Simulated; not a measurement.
**Stack of In2S2 under alpha-Ga2Se3 ferroelectric layer, upper layer turned by 180° in a perpendicular field**

Wanted: the out-of-plane response of the stack of In2S2 under alpha-Ga2Se3 ferroelectric layer, upper layer turned by 180°. A positive field points along +c.

Main program and level: unnamed code; plane-wave DFT, PBE-D3(BJ), built-in PAW.

## Step 1: The structure

The cell holds 9 atoms: 2 S, 2 In, 3 Se and 2 Ga. Cell: a = 3.870 Å, b = 3.870 Å, c = 60.233 Å, α = 90.0°, β = 90.0°, γ = 120.0°. Regions: layer 1: In2S2, 4 atoms (2 S and 2 In); layer 2: alpha-Ga2Se3 ferroelectric layer, 5 atoms (3 Se and 2 Ga). Vacuum lies along c.

## Step 2: Relaxation

The starting cell is a guess, so the in-plane lattice and the atoms are relaxed first, with the slab cut off from its images along the normal.

The input, input.yaml:

```yaml
crystal:
  lattice:
    - [3.87, 0.0, 0.0]
    - [-1.935, 3.3515183126, 0.0]
    - [0.0, 0.0, 60.23270454]
  atoms:
    - { symbol: S, position: [0.3333333333, 0.6666666667, 0.3785318985] }
    - { symbol: In, position: [0.0, 0.0, 0.3965665867] }
    - { symbol: In, position: [0.0, 0.0, 0.4437170512] }
    - { symbol: S, position: [0.3333333333, 0.6666666667, 0.4617517395] }
    - { symbol: Se, position: [0.3333333333, 0.6666666667, 0.5123886821] }
    - { symbol: Ga, position: [0.0, 0.0, 0.5329674697] }
    - { symbol: Se, position: [0.0, 0.0, 0.5731449782] }
    - { symbol: Ga, position: [0.6666666667, 0.3333333333, 0.6007152562] }
    - { symbol: Se, position: [0.3333333333, 0.6666666667, 0.6214681015] }
  periodic: [true, true, false]
kpoints:
  mp_grid: { grid: [12, 12, 1] }
hamiltonian:
  xc: pbe
  dispersion: d3bj
scf:
  occupations: { method: fermi_dirac, width: 0.05 }
  convergence: { dr2_threshold: 1.0e-09 }
relax:
  f_tol: 0.004
  max_steps: 90
  cell: {}
output:
  write_potential: true
  write_density: true
  volumetric_format: npy
```

Command:

```console
dft run input.yaml --threads 4 --pin off --max-ram 6144MiB --backend cpu --events-out ev --progress --plain --runs-dir out
```

Numbers of over 12 decimals in the logs are rounded to 6 here.

The program printed:

```text
Warning: relax.cell: scf.convergence.dr2_threshold = 1e-9 eV is looser than the 1.48326351498e-10 eV advised for a relaxation that steers and ends on the stress (1e-10 eV for each atom of the cell: 9, times the square of relax.cell.stress_2d_tol = 0.05 N/m over 24.6 Å (the atoms' height at the walk's start and 5 Å past either face), 2.030e-2 GPa, over a crystal's default 0.05). What an SCF threshold leaves in a stress goes as its square root, and in the free energy as the threshold itself, and one threshold admits the most on a small cell: [figures from the program's tests cut] Set scf.convergence.dr2_threshold to 1.48326351498e-10 eV or tighter. [rest of the remark cut]
Engine: dft, x86_64-unknown-linux-gnu
Pseudopotentials: kind: paw
Pseudopotential: S, paw, valence charge 6, recommended cutoff 420 eV (normal), S.paw
Pseudopotential: In, paw, valence charge 13, recommended cutoff 420 eV (normal), In.paw
Pseudopotential: Se, paw, valence charge 16, recommended cutoff 420 eV (normal), Se.paw
Pseudopotential: Ga, paw, valence charge 13, recommended cutoff 420 eV (normal), Ga.paw
Functional definition: PBE
  parameter kappa = 0.804
  parameter beta = 0.066725
  exchange = pbe_x(kappa = kappa, mu = beta*pi^2/3)
  correlation = pbe_c(beta = beta)
Crystal: 9 atoms, lattice volume = 781.241 Å³
Basis set: ecut = 420 eV, 15405 PW (Γ), exchange–correlation on 54×54×810 points (8 copies of the dense FFT grid, shifted against one another)
Bands: 68, of which v1, the nominal top of the filled ones, is band 56 counted from 1 (55 counted from 0)
Symmetry: 6 space group operations
Space group: P3m1 (ITA 156), of the structure as read, at distance tolerance 9.2e-5 Å
k-points: 19 of 144 (time reversal used)
Non-local potential: S, projectors of the file, l = 0: 2, l = 1: 2, l = 2: 2
Non-local potential: In, projectors of the file, l = 0: 2, l = 1: 2, l = 2: 2, l = 3: 2
Non-local potential: Se, projectors of the file, l = 0: 2, l = 1: 2, l = 2: 3, l = 3: 1
Non-local potential: Ga, projectors of the file, l = 0: 2, l = 1: 2, l = 2: 3, l = 3: 1
PAW form: soft (Blöchl's): semilocal exchange-correlation on the pseudo side does not see the compensation charge
PAW one-centre angular grid: S, 110 points (default); XC on 64 Gauss nodes
PAW one-centre angular grid: In, 590 points (default); XC on 64 Gauss nodes
PAW one-centre angular grid: Se, 590 points (default); XC on 64 Gauss nodes
PAW one-centre angular grid: Ga, 590 points (default); XC on 64 Gauss nodes
Initial density: superposition of atomic densities (neutral atoms: chi_scale 0, normalization atom), corrected by the library's trained network
Initial wavefunctions: pseudopotential atomic-orbital guess
Functional: x = pbe(κ = 0.804, μ = 0.219515), c = pbe(β = 0.066725)
SCF iter   1: F=—  HF=-36979.661104 eV  |F-HF|=—  |Δ(HF+E_count)|=         —  Δρ=1.32e-3  dr2=3.78e-1  ethr=1.77e-3  ⟨swp⟩=10.7  Hψ=6762  notcnv=0  defer=25
preconditioner: auto → Resta (q_TF=auto, 1.974 Å⁻¹)  ε∞=1.8  [insulator: Δε(μ)=1.027 eV  Ē_g=13.826 eV  σ=0.050 eV  W_gap=1.00  n_scr=102 (ndim 8)  ℏωp=12.0 eV  f_vac=0.700  D(μ)=0.00/eV (n_scr^D=0)  ε∞_Penn≈1.8  vacuum switching on, ρ_ref=1.4e-2 e/Å³]
SCF iter   2: F=—  HF=-36980.038685 eV  |F-HF|=—  |Δ(HF+E_count)|=   3.78e-1  Δρ=7.22e-3  dr2=3.61e1  ethr=3.38e-4  ⟨swp⟩=4.5  Hψ=2379  notcnv=0  defer=91  recentre
preconditioner: auto → LDOS  [metal: Δε(μ)=0.015 eV  Ē_g=13.560 eV  σ=0.050 eV  W_gap=0.07  n_scr=102 (ndim 8)  ℏωp=12.0 eV  f_vac=0.700  D(μ)=5.85/eV (n_scr^D=22)  β→1.0]
SCF iter   3: F=—  HF=-36979.648181 eV  |F-HF|=—  |Δ(HF+E_count)|=   3.91e-1  Δρ=9.66e-4  dr2=2.51e-1  ethr=3.38e-4  ⟨swp⟩=4.0  Hψ=2012  notcnv=0  defer=60
SCF iter   4: F=—  HF=-36979.636031 eV  |F-HF|=—  |Δ(HF+E_count)|=   1.21e-2  Δρ=5.41e-4  dr2=1.18e-1  ethr=2.24e-4  ⟨swp⟩=2.0  Hψ=1724  notcnv=0  defer=76
SCF iter   5: F=—  HF=-36979.629827 eV  |F-HF|=—  |Δ(HF+E_count)|=   6.20e-3  Δρ=3.12e-4  dr2=4.96e-2  ethr=1.06e-4  ⟨swp⟩=2.1  Hψ=1462  notcnv=0  defer=76
SCF iter   6: F=—  HF=-36979.627778 eV  |F-HF|=—  |Δ(HF+E_count)|=   2.05e-3  Δρ=2.50e-4  dr2=2.80e-2  ethr=4.43e-5  ⟨swp⟩=1.9  Hψ=1324  notcnv=0  defer=74
SCF iter   7: F=—  HF=-36979.625771 eV  |F-HF|=—  |Δ(HF+E_count)|=   2.01e-3  Δρ=1.79e-4  dr2=7.38e-3  ethr=2.50e-5  ⟨swp⟩=2.1  Hψ=1751  notcnv=0  defer=84
SCF iter   8: F=—  HF=-36979.625319 eV  |F-HF|=—  |Δ(HF+E_count)|=   4.52e-4  Δρ=1.31e-4  dr2=4.23e-3  ethr=6.59e-6  ⟨swp⟩=1.8  Hψ=1482  notcnv=0  defer=85
SCF iter   9: F=—  HF=-36979.624870 eV  |F-HF|=—  |Δ(HF+E_count)|=   4.49e-4  Δρ=6.56e-5  dr2=9.65e-4  ethr=3.78e-6  ⟨swp⟩=2.1  Hψ=1405  notcnv=0  defer=85
SCF iter  10: F=—  HF=-36979.624793 eV  |F-HF|=—  |Δ(HF+E_count)|=   7.68e-5  Δρ=4.07e-5  dr2=2.40e-5  ethr=8.62e-7  ⟨swp⟩=2.5  Hψ=1720  notcnv=0  defer=86
SCF iter  11: F=—  HF=-36979.624760 eV  |F-HF|=—  |Δ(HF+E_count)|=   3.30e-5  Δρ=1.45e-5  dr2=4.77e-6  ethr=2.14e-8  ⟨swp⟩=2.9  Hψ=2427  notcnv=0  defer=86
SCF iter  12: F=—  HF=-36979.624917 eV  |F-HF|=—  |Δ(HF+E_count)|=   1.57e-4  Δρ=9.29e-6  dr2=1.05e-6  ethr=4.26e-9  ⟨swp⟩=2.8  Hψ=2170  notcnv=0  defer=89
SCF iter  13: F=—  HF=-36979.624917 eV  |F-HF|=—  |Δ(HF+E_count)|=   3.38e-7  Δρ=1.98e-6  dr2=6.36e-8  ethr=9.36e-10  ⟨swp⟩=2.8  Hψ=2486  notcnv=0  defer=89
SCF iter  14: F=—  HF=-36979.624917 eV  |F-HF|=—  |Δ(HF+E_count)|=   9.15e-9  Δρ=8.81e-7  dr2=2.08e-8  ethr=5.68e-11  ⟨swp⟩=2.9  Hψ=2490  notcnv=0  defer=89
SCF iter  15: F=-36979.624917 eV  HF=-36979.624917 eV  |F-HF|=2.68e-9  |Δ(HF+E_count)|=   1.14e-9  Δρ=3.41e-7  dr2=7.63e-10  ethr=1.00e-12  ⟨swp⟩=9.8  Hψ=10421  notcnv=0
SCF 1 converged in 15 iterations: F = -36979.624917 eV  dr2 = 7.63e-10
  greatest PAW one-centre occupation: 1.000 electrons in one spin orbital (limit 2), on the Se atom at site 8 (counted from 0), in its partial waves of l = 2
relax step   1: F+E_penalty+E_count = -36979.62491665 eV  Δ(F+E_penalty+E_count) = +0.000e0 eV  max|allowed force component| = 1.340e0 eV/Å  Δτ_max = 0.0000 Å  P = -1.059 N/m  Ω = 781.241 Å³  fix = [c, alpha, beta]  reactions: c -0.000 N/m  (15 SCF iters, accepted)
Crystal: 9 atoms, lattice volume = 776.968 Å³
Basis set: ecut = 420 eV, 15237 PW (Γ), exchange–correlation on 54×54×810 points (8 copies of the dense FFT grid, shifted against one another)
Initial density: handed on by an earlier stage of this run
Initial wavefunctions: those handed on with the density
iter 1 solved again at ethr=1.11e-4 eV; its pass at ethr=3.10e-3 eV (dr2=1.24e-1 eV) is discarded
[...]
relax step   4: F+E_penalty+E_count = -36979.97245927 eV  Δ(F+E_penalty+E_count) = -9.664e-3 eV  max|allowed force component| = 5.027e-1 eV/Å  Δτ_max = 0.2000 Å  P = +0.092 N/m  Ω = 764.619 Å³  energy of the carried Pulay correction = +9.071e-4 eV  fix = [c, alpha, beta]  reactions: c +0.000 N/m  (13 SCF iters, accepted)
[...]
relax step   5: F+E_penalty+E_count = -36979.99884124 eV  Δ(F+E_penalty+E_count) = -2.638e-2 eV  max|allowed force component| = 8.737e-2 eV/Å  Δτ_max = 0.0829 Å  P = -0.145 N/m  Ω = 763.090 Å³  energy of the carried Pulay correction = +9.915e-4 eV  fix = [c, alpha, beta]  reactions: c -0.000 N/m  (11 SCF iters, accepted)
[...]
relax step   6: F+E_penalty+E_count = -36979.99983753 eV  Δ(F+E_penalty+E_count) = -9.963e-4 eV  max|allowed force component| = 2.866e-2 eV/Å  Δτ_max = 0.0175 Å  P = -0.046 N/m  Ω = 762.087 Å³  energy of the carried Pulay correction = +1.047e-3 eV  fix = [c, alpha, beta]  reactions: c -0.000 N/m  (10 SCF iters, accepted)
[...]
relax step   7: F+E_penalty+E_count = -36979.99939250 eV  Δ(F+E_penalty+E_count) = +4.450e-4 eV  max|allowed force component| = 1.290e-1 eV/Å  Δτ_max = 0.0140 Å  P = +0.065 N/m  Ω = 761.669 Å³  energy of the carried Pulay correction = +1.070e-3 eV  fix = [c, alpha, beta]  (10 SCF iters, rejected (line search))
[...]
relax step   8: F+E_penalty+E_count = -36980.00000364 eV  Δ(F+E_penalty+E_count) = -1.661e-4 eV  max|allowed force component| = 3.733e-3 eV/Å  Δτ_max = 0.0067 Å  P = -0.010 N/m  Ω = 761.855 Å³  energy of the carried Pulay correction = +1.060e-3 eV  fix = [c, alpha, beta]  reactions: c -0.000 N/m  (10 SCF iters, accepted)
[...]
relax step   9: F+E_penalty+E_count = -36980.00011546 eV  Δ(F+E_penalty+E_count) = -1.118e-4 eV  max|allowed force component| = 2.710e-3 eV/Å  Δτ_max = 0.0145 Å  P = +0.003 N/m  Ω = 761.663 Å³  energy of the carried Pulay correction = +1.070e-3 eV  fix = [c, alpha, beta]  reactions: c +0.000 N/m  (10 SCF iters, accepted)
Initial wavefunctions: pseudopotential atomic-orbital guess (no wavefunctions were taken with the density)
iter 1 solved again at ethr=1.23e-7 eV; its pass at ethr=3.10e-3 eV (dr2=1.38e-4 eV) is discarded
SCF iter   1: F=—  HF=-36979.998956 eV  |F-HF|=—  |Δ(HF+E_count)|=         —  Δρ=1.75e-5  dr2=5.27e-7  ethr=1.23e-7  ⟨swp⟩=6.3  Hψ=13446  notcnv=0
SCF iter   2: F=—  HF=-36979.999042 eV  |F-HF|=—  |Δ(HF+E_count)|=   8.57e-5  Δρ=1.10e-5  dr2=3.04e-7  ethr=4.70e-10  ⟨swp⟩=3.3  Hψ=3206  notcnv=0
SCF iter   3: F=—  HF=-36979.999042 eV  |F-HF|=—  |Δ(HF+E_count)|=   1.45e-7  Δρ=2.23e-6  dr2=3.20e-8  ethr=2.71e-10  ⟨swp⟩=2.2  Hψ=2083  notcnv=0
SCF iter   4: F=—  HF=-36979.999042 eV  |F-HF|=—  |Δ(HF+E_count)|=   1.06e-9  Δρ=1.08e-6  dr2=1.22e-7  ethr=2.86e-11  ⟨swp⟩=3.0  Hψ=2626  notcnv=0
SCF iter   5: F=—  HF=-36979.999042 eV  |F-HF|=—  |Δ(HF+E_count)|=   1.09e-8  Δρ=4.58e-7  dr2=5.84e-9  ethr=2.86e-11  ⟨swp⟩=2.0  Hψ=1477  notcnv=0
SCF iter   6: F=-36979.999042 eV  HF=-36979.999042 eV  |F-HF|=1.14e-9  |Δ(HF+E_count)|=  9.53e-10  Δρ=2.04e-7  dr2=7.02e-10  ethr=1.00e-12  ⟨swp⟩=15.2  Hψ=11281  notcnv=0
SCF 10 converged in 6 iterations: F = -36979.999042 eV  dr2 = 7.02e-10
relax step  10: F+E_penalty+E_count = -36979.99904226 eV  Δ(F+E_penalty+E_count) = +1.073e-3 eV  max|allowed force component| = 2.726e-3 eV/Å  Δτ_max = 0.0000 Å  P = +0.005 N/m  Ω = 761.663 Å³  fix = [c, alpha, beta]  reactions: c +0.000 N/m  stress off target by 4.59e-3 N/m on what of the cell is left free  SCF on the basis re-selected at this cell (its energy is not comparable with the rows above)  (6 SCF iters)
basis re-selected at this cell: Δ(F+E_penalty+E_count) = +1.073e-3 eV, ΔP = +0.001 N/m vs the last step (what re-selecting the basis moved, of the pressure what is left beyond the Pulay correction that the steps carried, after the strain that the cell walked since its last selection, with what the two solves' SCF thresholds leave and, on support functions, any second-order correction that the steps lacked; it is no m [...]
WARN: The output density's exchange-correlation potential varies sharply where the density is thin. Do not read a vacuum level from v_tot or v_xc, or from such a field of the output density. On a cell that repeats whose density bears no net charge and no dipole along the vacuum's axis use v_es (v_loc + v_h of the components); under efield.dipole_correction with no amplitude use v_es + v_field, which holds any externa [...]
SCF converged after 6 iterations
Free energy (F): -36979.999042 eV
Harris-Foulkes:  -36979.999042 eV  (|F-HF|=1.14e-9)
Internal energy: -36979.998899 eV  (E = F + TS)
E sigma→0 (E₀):  -36979.998970 eV
Entropy (-TS):   -0.000144 eV (-0.016 meV/atom)
Fermi energy:    -5.196943 eV
--- Per-component energies (eV) ---
  E_band       = -2864.708435
  E_kinetic    = 1284.714285
  E_local      = -849588.537977  (includes V_loc(G=0)·N_el)
  E_nonlocal   = -141.548408
  E_hartree    = 423576.975080
  E_xc         = -1072.975725
  E_vxc        = -780.604422  (∫ρ·V_xc dr)
  E_paw        = -19228.240932  (= ΣΔE_a)
  E_vpaw       = -792.692993  (= ΣTr[D̂ρ^β])
  E_aug_tail   = -0.001957  (compensation charges beyond the density's cutoff)
  E_ewald      = 408191.930040
  E_disp       = -2.313304  (pairwise vdW)
  E_smearing   = -0.000144  (= −TS)
  E_closure    = -0.000000  (closes the sum)
  Σ components = -36979.999042   (vs F -36979.999042, Δ=0.00e0)
--- Forces (eV/Å), atoms counted from 1 ---
  atom   1  S      0.00000000     0.00000000    -0.00230510
  atom   2  In     0.00000000    -0.00000000     0.00107961
  atom   3  In     0.00000000    -0.00000000    -0.00173695
  atom   4  S      0.00000000     0.00000000     0.00271917
  atom   5  Se     0.00000000     0.00000000     0.00075723
  atom   6  Ga     0.00000000    -0.00000000     0.00100625
  atom   7  Se    -0.00000000     0.00000000     0.00272568
  atom   8  Ga    -0.00000000     0.00000000    -0.00262255
  atom   9  Se     0.00000000    -0.00000000    -0.00162414
  max |Σ_I F_I| component: 8.10e-7 eV/Å
--- 2D stress c σ (N/m, compression-positive) ---
        0.004588       0.000000       0.000000
        0.000000       0.004588       0.000000
        0.000000       0.000000       0.000000
  P = ½ c Tr σ = 0.0046 N/m
--- Band table (eV; the first three rows and the last of 19) ---
  k-point 0: bands = [... 52 lower, -5.8742, -5.8742, -5.7395, -5.7395, -4.9889, -4.4244, -3.5693, -3.4798, ... 8 higher]
  k-point 1: bands = [... 52 lower, -6.4630, -6.1785, -5.9331, -5.5767, -4.6631, -4.0046, -3.1727, -3.1194, ... 8 higher]
  k-point 2: bands = [... 52 lower, -6.6884, -6.6029, -6.3728, -5.5218, -4.1459, -3.5290, -2.8812, -2.8018, ... 8 higher]
  k-point 18: bands = [... 52 lower, -7.8895, -7.7861, -7.4914, -5.9810, -4.3335, -3.5015, -3.4310, -2.9430, ... 8 higher]
  the weakly bound empty levels are not read free of the cell's end (no_gap_told)
--- Relaxed structure (9 steps of the walk, 8 accepted, 1 SCFs on fresh bases) ---
  F+E_penalty+E_count = -36979.99904226 eV   max|allowed force component| = 2.726e-3 eV/Å   (the final SCF, on the basis selected at the relaxed cell)
  cell:  # Å, volume = 761.6629 Å³
    - [3.821201, 0, 0]
    - [-1.910601, 3.309257, 0]
    - [0, 0, 60.23270454]
  atoms:
    - { symbol: S, position: [0.333333, 0.666667, 0.370978] }
    - { symbol: In, position: [-9.973012029086773e-18, -3.8449741135798016e-17, 0.391307] }
    - { symbol: In, position: [-1.022554292661793e-17, -3.8954802930860334e-17, 0.437698] }
    - { symbol: S, position: [0.333333, 0.666667, 0.458008] }
    - { symbol: Se, position: [0.333333, 0.666667, 0.519512] }
    - { symbol: Ga, position: [-6.405925481407209e-18, -3.131556804043889e-17, 0.538434] }
    - { symbol: Se, position: [-6.827405265742154e-18, -3.2158527609108783e-17, 0.577344] }
    - { symbol: Ga, position: [0.666667, 0.333333, 0.603654] }
    - { symbol: Se, position: [0.333333, 0.666667, 0.624317] }
```

Elapsed: 11 min, on 4 threads of AMD EPYC (Zen 3), shared host; peak memory 1.9 GiB.

Relaxation path:

```tsv
step	energy less that of the first step (eV)	largest force component (eV/Å)	volume (Å³)
1	0.0000	1.3401	781.24
2	-0.2384	0.8762	776.97
3	-0.3379	0.2277	773.86
4	-0.3475	0.5027	764.62
5	-0.3739	0.0874	763.09
6	-0.3749	0.0287	762.09
7	-0.3745	0.1290	761.67
8	-0.3751	0.0037	761.86
9	-0.3752	0.0027	761.66
10*	-0.3741	0.0027	761.66
```

Relaxation steps marked * repeat the geometry before them on a plane-wave basis chosen anew for their cell, so energy and pressure can jump there. Relaxation step 7 was tried and not accepted.

Forces are held to the 6 operations that the run works with; a distortion that breaks them can't arise in this run.

```tsv
cell as run	before	after	change
a (Å)	3.870	3.821	-1.3 %
b (Å)	3.870	3.821	-1.3 %
```

The atoms that moved most (Å, along periodic axes as changes of fractional coordinates times the final cell, across vacuum about the mean position):

```tsv
atom	dx	dy	dz	length
S1	0.000	0.000	-0.455	0.455
Se5	0.000	0.000	0.429	0.429
In3	0.000	0.000	-0.363	0.363
Ga6	0.000	0.000	0.329	0.329
In2	0.000	0.000	-0.317	0.317
Se7	0.000	0.000	0.253	0.253
S4	0.000	0.000	-0.225	0.225
Ga8	0.000	0.000	0.177	0.177
```

This step gave:

| Property | Result |
| --- | --- |
| energy at zero smearing | -36979.9990 eV |

The lattice constant a goes from 3.870 to 3.821 Å.

(Part 1 of 2 ends here.)

[Logs are printed without paths, hosts, clocks, repeated set-up lines and the standing remarks that a program may print on its own settings, such as how far it seeks lower states.]

[Hosts, paths, dates, database ids (printed as entryN), source tags and the programs' standing remarks are cut or masked in the printed files.]

[Maps of the electrostatic potential energy from the program leave out the sawtooth potential of an applied field or a dipole correction, so their vacuum need not be flat; planar profiles and work functions include it.]
